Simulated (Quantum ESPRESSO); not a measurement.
## Carriers in ZnS (6H polytype, cell built by hand)

Wanted: the gap, valleys, effective masses and constant-relaxation-time transport of ZnS (6H polytype, cell built by hand).

Calculated with Quantum ESPRESSO 7.5; DFT PBEsol, scalar-relativistic, plane waves, GBRV ultrasoft pseudopotentials.

### Step 1. Set-up

It takes space group P6_3mc (No. 186, hexagonal). Conventional cell: a = 3.823 Å, b = 3.823 Å, c = 18.729 Å, α = 90.00°, β = 90.00°, γ = 120.00°. Zn has 4 S at 2.34 Å nearest. Nearest to Zn lie 4 S at 2.34 Å. Nearest to S lie 4 Zn at 2.34 Å. Nearest to S lie 4 Zn at 2.34 Å. Farther neighbours and most contacts between anions are not listed.

### Step 2. A first look on a coarse mesh

A coarse mesh with broad smearing shows cheaply whether there is a gap and how far the cell is from rest. The later settings follow from it.

Contents of probe.in:

```
&control
   calculation = 'scf'
   prefix = 'x'
   outdir = './tmp'
   pseudo_dir = './pseudo'
   tprnfor = .true.
   tstress = .true.
   verbosity = 'high'
/
&system
   ibrav = 0
   nat = 12
   ntyp = 2
   ecutwfc = 45.0
   ecutrho = 270.0
   occupations = 'smearing'
   smearing = 'gaussian'
   degauss = 0.01
/
&electrons
   conv_thr = 1.0d-07
   mixing_beta = 0.7
   electron_maxstep = 100
/
ATOMIC_SPECIES
 Zn     65.3800  Zn.upf
 S      32.0600  S.upf
CELL_PARAMETERS angstrom
     3.823000000    0.000000000    0.000000000
    -1.911500000    3.310815000    0.000000000
     0.000000000    0.000000000   18.728799000
ATOMIC_POSITIONS crystal
 Zn     0.000000000   0.000000000   0.000000000
 Zn     0.333333000   0.666667000   0.166667000
 Zn     0.666667000   0.333333000   0.333333000
 Zn     0.000000000   0.000000000   0.500000000
 Zn     0.666667000   0.333333000   0.666667000
 Zn     0.333333000   0.666667000   0.833333000
 S      0.000000000   0.000000000   0.125000000
 S      0.333333000   0.666667000   0.291667000
 S      0.666667000   0.333333000   0.458333000
 S      0.000000000   0.000000000   0.625000000
 S      0.666667000   0.333333000   0.791667000
 S      0.333333000   0.666667000   0.958333000
K_POINTS automatic
 6 6 1 0 0 0
```

The run is started by

```bash
> OMP_NUM_THREADS=1 mpirun -n 4 pw.x -nk 4 -in probe.in > probe.out
```

The program printed:

```text
Program PWSCF v.7.5

     This program is part of the open-source Quantum ESPRESSO suite
     for quantum simulation of materials; please cite
         "P. Giannozzi et al., J. Phys.:Condens. Matter 21 395502 (2009);
         "P. Giannozzi et al., J. Phys.:Condens. Matter 29 465901 (2017);
         "P. Giannozzi et al., J. Chem. Phys. 152 154105 (2020);
     in publications or presentations arising from this work. More details at

     Message from routine setup:
     using ibrav=0 with symmetry is DISCOURAGED, use correct ibrav instead

     G-vector sticks info
     --------------------
     sticks:   dense  smooth     PW     G-vecs:    dense   smooth      PW
     Sum         955     649    199               119639    65359   10517

     Using Slab Decomposition

     bravais-lattice index     =            0
     lattice parameter (alat)  =       7.2244  a.u.
     unit-cell volume          =    1599.7265 (a.u.)^3
     number of atoms/cell      =           12
     number of atomic types    =            2
     number of electrons       =       156.00
     number of Kohn-Sham states=           94
     kinetic-energy cutoff     =      45.0000  Ry
     charge density cutoff     =     270.0000  Ry
     scf convergence threshold =      1.0E-07
     mixing beta               =       0.7000
     number of iterations used =            8  plain     mixing
     Exchange-correlation= SLA  PW   PSX  PSC
                           (   1   4  10   8   0   0   0)

     celldm(1)=   7.224423  celldm(2)=   0.000000  celldm(3)=   0.000000
     celldm(4)=   0.000000  celldm(5)=   0.000000  celldm(6)=   0.000000

     crystal axes: (cart. coord. in units of alat)
               a(1) = (   1.000000   0.000000   0.000000 )
               a(2) = (  -0.500000   0.866025   0.000000 )
               a(3) = (   0.000000   0.000000   4.898980 )

     reciprocal axes: (cart. coord. in units 2 pi/alat)
               b(1) = (  1.000000  0.577350 -0.000000 )
               b(2) = (  0.000000  1.154701  0.000000 )
               b(3) = (  0.000000 -0.000000  0.204124 )

     PseudoPot. # 1 for Zn read from file:
     ./pseudo/Zn.upf
     Pseudo is Ultrasoft, Zval = 20.0
     Using radial grid of  943 points,  6 beta functions with:
                l(1) =   0
                l(2) =   0
                l(3) =   1
                l(4) =   1
                l(5) =   2
                l(6) =   2
     Q(r) pseudized with  8 coefficients,  rinner =    1.100   1.100   1.100
                                                       1.100   1.100

     PseudoPot. # 2 for S  read from file:
     ./pseudo/S.upf
     Pseudo is Ultrasoft + core correction, Zval =  6.0
     Using radial grid of  907 points,  6 beta functions with:
                l(1) =   0
                l(2) =   0
                l(3) =   1
                l(4) =   1
                l(5) =   2
                l(6) =   2
     Q(r) pseudized with  8 coefficients,  rinner =    1.300   1.300   1.300
                                                       1.300   1.300

     atomic species   valence    mass     pseudopotential
     Zn               20.00    65.38000     Zn( 1.00)
     S                 6.00    32.06000     S ( 1.00)

     12 Sym. Ops. (no inversion) found ( 6 have fractional translation)

                                    s                        frac. trans.

      isym =  1     identity

 cryst.   s( 1) = (     1          0          0      )
                  (     0          1          0      )
                  (     0          0          1      )

 cart.    s( 1) = (  1.0000000  0.0000000  0.0000000 )
                  (  0.0000000  1.0000000  0.0000000 )
                  (  0.0000000  0.0000000  1.0000000 )

      isym =  2     180 deg rotation - cart. axis [0,0,1]

 cryst.   s( 2) = (    -1          0          0      )    f =(  0.0000000 )
                  (     0         -1          0      )       (  0.0000000 )
                  (     0          0          1      )       ( -0.5000000 )

 cart.    s( 2) = ( -1.0000000  0.0000000  0.0000000 )    f =(  0.0000000 )
                  (  0.0000000 -1.0000000  0.0000000 )       (  0.0000000 )
                  (  0.0000000  0.0000000  1.0000000 )       ( -2.4494898 )

      isym =  3      60 deg rotation - cryst. axis [0,0,1]

 cryst.   s( 3) = (     1          1          0      )    f =(  0.0000000 )
                  (    -1          0          0      )       (  0.0000000 )
                  (     0          0          1      )       ( -0.5000000 )

 cart.    s( 3) = (  0.5000000 -0.8660254  0.0000000 )    f =(  0.0000000 )
                  (  0.8660254  0.5000000  0.0000000 )       (  0.0000000 )
                  (  0.0000000  0.0000000  1.0000000 )       ( -2.4494898 )

      isym =  4      60 deg rotation - cryst. axis [0,0,-1]

 cryst.   s( 4) = (     0         -1          0      )    f =(  0.0000000 )
                  (     1          1          0      )       (  0.0000000 )
                  (     0          0          1      )       ( -0.5000000 )

 cart.    s( 4) = (  0.5000000  0.8660254  0.0000000 )    f =(  0.0000000 )
                  ( -0.8660254  0.5000000  0.0000000 )       (  0.0000000 )
                  (  0.0000000  0.0000000  1.0000000 )       ( -2.4494898 )

      isym =  5     120 deg rotation - cryst. axis [0,0,1]

 cryst.   s( 5) = (     0          1          0      )
                  (    -1         -1          0      )
                  (     0          0          1      )

 cart.    s( 5) = ( -0.5000000 -0.8660254  0.0000000 )
                  (  0.8660254 -0.5000000  0.0000000 )
                  (  0.0000000  0.0000000  1.0000000 )

      isym =  6     120 deg rotation - cryst. axis [0,0,-1]

 cryst.   s( 6) = (    -1         -1          0      )
                  (     1          0          0      )
                  (     0          0          1      )

 cart.    s( 6) = ( -0.5000000  0.8660254  0.0000000 )
                  ( -0.8660254 -0.5000000  0.0000000 )
                  (  0.0000000  0.0000000  1.0000000 )

      isym =  7     inv. 180 deg rotation - cart. axis [0,1,0]

 cryst.   s( 7) = (     1          0          0      )    f =(  0.0000000 )
                  (    -1         -1          0      )       (  0.0000000 )
                  (     0          0          1      )       ( -0.5000000 )

 cart.    s( 7) = (  1.0000000  0.0000000  0.0000000 )    f =(  0.0000000 )
                  (  0.0000000 -1.0000000  0.0000000 )       (  0.0000000 )
                  (  0.0000000  0.0000000  1.0000000 )       ( -2.4494898 )

[...]
occupation numbers
[...]
0.0000   0.0000   0.0000   0.0000   0.0000   0.0000

          k = 0.0000 0.3849 0.0000 (  8148 PWs)   bands (ev):

  -117.9493-117.9493-117.9459-117.9459-117.9373-117.9372 -72.2791 -72.2791
[...]
13.0144  13.5319  13.5576  14.0168  14.3105  14.5122

     occupation numbers
[...]
0.0000   0.0000   0.0000   0.0000   0.0000   0.0000

          k = 0.0000-0.5774 0.0000 (  8170 PWs)   bands (ev):

  -117.9493-117.9493-117.9459-117.9459-117.9373-117.9372 -72.2792 -72.2792
[...]
12.8225  13.3025  13.4353  14.3415  14.3504  14.4138

     occupation numbers
[...]
0.0000   0.0000   0.0000   0.0000   0.0000   0.0000

          k = 0.1667 0.2887 0.0000 (  8178 PWs)   bands (ev):

  -117.9493-117.9493-117.9460-117.9459-117.9373-117.9372 -72.2791 -72.2791
[...]
12.5538  12.7604  13.3634  13.5232  13.5256  13.5941

     occupation numbers
[...]
0.0000   0.0000   0.0000   0.0000   0.0000   0.0000

          k = 0.1667 0.4811 0.0000 (  8150 PWs)   bands (ev):

  -117.9493-117.9493-117.9459-117.9459-117.9372-117.9372 -72.2792 -72.2792
[...]
12.7374  13.1212  13.4244  13.9161  14.1715  14.4464

     occupation numbers
[...]
0.0000   0.0000   0.0000   0.0000   0.0000   0.0000

          k = 0.3333 0.5774 0.0000 (  8196 PWs)   bands (ev):

  -117.9493-117.9493-117.9460-117.9460-117.9373-117.9373 -72.2792 -72.2792
[...]
13.3624  13.3624  13.9789  13.9789  14.1185  14.9958

     occupation numbers
[...]
1.0000   1.0000   1.0000   1.0000   1.0000   1.0000   1.0000   1.0000
     1.0000   1.0000   1.0000   1.0000   1.0000   1.0000   1.0000   1.0000
     1.0000   1.0000   1.0000   1.0000   1.0000   1.0000   1.0000   1.0000
     1.0000   1.0000   1.0000   1.0000   1.0000   1.0000   1.0000   1.0000
     1.0000   1.0000   1.0000   1.0000   1.0000   1.0000   1.0000   1.0000
     1.0000   1.0000   1.0000   1.0000   1.0000   1.0000   1.0000   1.0000
     1.0000   1.0000   1.0000   1.0000   1.0000   1.0000   0.0000   0.0000
     0.0000   0.0000   0.0000   0.0000   0.0000   0.0000   0.0000   0.0000
     0.0000   0.0000   0.0000   0.0000   0.0000   0.0000

     the Fermi energy is     7.8773 ev

!    total energy              =   -2912.22554194 Ry
     estimated scf accuracy    <       0.00000002 Ry
     smearing contrib. (-TS)   =      -0.00000000 Ry
     internal energy E=F+TS    =   -2912.22554194 Ry

     The total energy is F=E-TS. E is the sum of the following terms:
     one-electron contribution =   -2729.34584565 Ry
     hartree contribution      =    1404.47079170 Ry
     xc contribution           =    -300.76057111 Ry
     ewald contribution        =   -1286.58991688 Ry

     convergence has been achieved in   9 iterations

     Forces acting on atoms (cartesian axes, Ry/au):

     atom    1 type  1   force =    -0.00000000    0.00000000   -0.00032926
     atom    2 type  1   force =    -0.00000000   -0.00000000    0.00025829
     atom    3 type  1   force =     0.00000000   -0.00000000   -0.00005383
     atom    4 type  1   force =     0.00000000   -0.00000000   -0.00032926
     atom    5 type  1   force =     0.00000000    0.00000000    0.00025829
     atom    6 type  1   force =     0.00000000    0.00000000   -0.00005383
     atom    7 type  2   force =    -0.00000000   -0.00000000    0.00111286
     atom    8 type  2   force =    -0.00000000   -0.00000000   -0.00010232
     atom    9 type  2   force =    -0.00000000   -0.00000000   -0.00088574
     atom   10 type  2   force =    -0.00000000   -0.00000000    0.00111286
     atom   11 type  2   force =     0.00000000    0.00000000   -0.00010232
     atom   12 type  2   force =    -0.00000000    0.00000000   -0.00088574
     The non-local contrib.  to forces
     atom    1 type  1   force =     0.00000000    0.00000000   -0.00194541
     atom    2 type  1   force =     0.00000000   -0.00000000   -0.00456815
     atom    3 type  1   force =     0.00000000    0.00000000    0.00178953
     atom    4 type  1   force =     0.00000000   -0.00000000   -0.00194541
[...]
The ionic contribution  to forces
[...]
The local contribution  to forces
[...]
The core correction contribution to forces
[...]
The Hubbard contrib.    to forces
[...]
The SCF correction term to forces
[...]
atom    5 type  1   force =    -0.00000023    0.00000013    0.00000060
     atom    6 type  1   force =     0.00000023   -0.00000013    0.00005836
     atom    7 type  2   force =    -0.00000000    0.00000000    0.00001691
     atom    8 type  2   force =     0.00000000   -0.00000000    0.00000896
     atom    9 type  2   force =    -0.00000000    0.00000000   -0.00001538
     atom   10 type  2   force =     0.00000000   -0.00000000    0.00001691
     atom   11 type  2   force =    -0.00000000    0.00000000    0.00000896
     atom   12 type  2   force =     0.00000000   -0.00000000   -0.00001538

     Total force =     0.002103     Total SCF correction =     0.000090

     Computing stress (Cartesian axis) and pressure

          total   stress  (Ry/bohr**3)                   (kbar)     P=      -21.94
  -0.00015156   0.00000000   0.00000000          -22.30        0.00        0.00
   0.00000000  -0.00015156   0.00000000            0.00      -22.30        0.00
   0.00000000   0.00000000  -0.00014430            0.00        0.00      -21.23

     kinetic stress (kbar)  17654.20      0.00      0.00
                                0.00  17654.20      0.00
                                0.00      0.00  17654.35

     local   stress (kbar) -13494.54      0.00      0.00
                                0.00 -13494.54     -0.00
                                0.00     -0.00 -14154.87

     nonloc. stress (kbar)    749.48      0.00      0.00
                                0.00    749.48     -0.00
                                0.00     -0.00    749.11

     hartree stress (kbar)  42954.93     -0.00      0.00
                               -0.00  42954.93     -0.00
                                0.00     -0.00  43240.21

     exc-cor stress (kbar)  -6168.62      0.00     -0.00
                                0.00  -6168.62      0.00
                               -0.00      0.00  -6168.48

     corecor stress (kbar)  -2155.64     -0.00     -0.00
                               -0.00  -2155.64     -0.00
                               -0.00     -0.00  -2155.59

     ewald   stress (kbar) -39562.10     -0.00     -0.00
                               -0.00 -39562.10      0.00
                               -0.00      0.00 -39185.96

     hubbard stress (kbar)      0.00      0.00      0.00
                                0.00      0.00      0.00
                                0.00      0.00      0.00

     DFT-D   stress (kbar)      0.00      0.00      0.00
[...]
XDM     stress (kbar)      0.00      0.00      0.00
[...]
dft-nl  stress (kbar)      0.00      0.00      0.00
                                0.00      0.00      0.00
                                0.00      0.00      0.00

     TS-vdW  stress (kbar)      0.00      0.00      0.00
                                0.00      0.00      0.00
                                0.00      0.00      0.00

     MDB     stress (kbar)      0.00      0.00      0.00
                                0.00      0.00      0.00
                                0.00      0.00      0.00

     3D-RISM stress (kbar)      0.00      0.00      0.00
                                0.00      0.00      0.00
                                0.00      0.00      0.00

     Writing all to output data dir ./tmp/x.save/ :
     XML data file, charge density, pseudopotentials, collected wavefunctions

   JOB DONE.
```

It took 54 s on 4 MPI ranks of Arm Neoverse V1, shared host; peak memory 0.28 GiB; 3.6 min of CPU time.

A gap read on the k-mesh alone can miss the band edges.

Numbers from this step:

| Property | Result |
| --- | --- |
| free energy | -39622.8470 eV |
| energy per atom | -3301.9039 eV |
| volume per atom | 19.75 Å³ |
| pressure | -2.194 GPa |
| gap on the ground-state mesh | 1.987 eV |

The cell starts stretched (-2.2 GPa), and the mesh shows a gap of 1.99 eV.

(Continued in part 2 of 7.)

[Launcher and loader lines and one remark on files are left out of these logs.]

[Logs are printed without paths, hosts, clocks, repeated set-up lines and the standing remarks that a program may print on its own settings, such as how far it seeks lower states.]

[Hosts, paths, dates, database ids (printed as entryN), source tags and the programs' standing remarks are cut or masked in the printed files.]
